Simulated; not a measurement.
# Calculated records

**The stack of 1T-ZrS2 under arsenene, shifted by two thirds of the diagonal between two gates**

The cell holds 5 atoms: 2 S, 1 Zr and 2 As. Cell: a = 3.563 Å, b = 3.563 Å, c = 45.194 Å, α = 90.0°, β = 90.0°, γ = 120.0°. Regions: layer 1: 1T-ZrS2, 3 atoms (2 S and 1 Zr); layer 2: arsenene, 2 atoms (2 As). Vacuum lies along c.

| Item | Value |
| --- | --- |
| method | plane-wave DFT, PBEsol-D3(BJ), built-in PAW (and 1 further level or step) |
| program | unnamed code |
| settings of one run | cutoff 420 eV, 48×48×1 k-mesh, Fermi-Dirac occupations, smearing width 0.05 eV, 2 layers, stack of 1T-ZrS2 under arsenene, shifted by two thirds of the diagonal, gates two, opposite, displacement field 0, PAW set soft 2, distance from the layer to a gate 4 Å |
| cost | 8 runs, 8.7 min in all on 8 threads of Arm Neoverse V2, shared host (the runs of this entry) |
| notes | The program’s warnings: xc potential rough in thin density. Spin-orbit coupling is left out. |
| gap with uncharged gates | 0.466 eV |
| electrostatic distance between the gates | 6.43 Å |
| geometric distance between the gates | 15.6 Å |
| gap at 4.34 V/nm | 0.274 eV |

The gap goes from 0.47 to 0.27 eV at 4.3 V/nm. The layers screen the field: the voltage is that of a vacuum gap 9.2 Å narrower than the real distance.

[Hosts, paths, dates, database ids (printed as entryN), source tags and the programs' standing remarks are cut or masked in the printed files.]

[Maps of the electrostatic potential energy from the program leave out the sawtooth potential of an applied field or a dipole correction, so their vacuum need not be flat; planar profiles and work functions include it.]
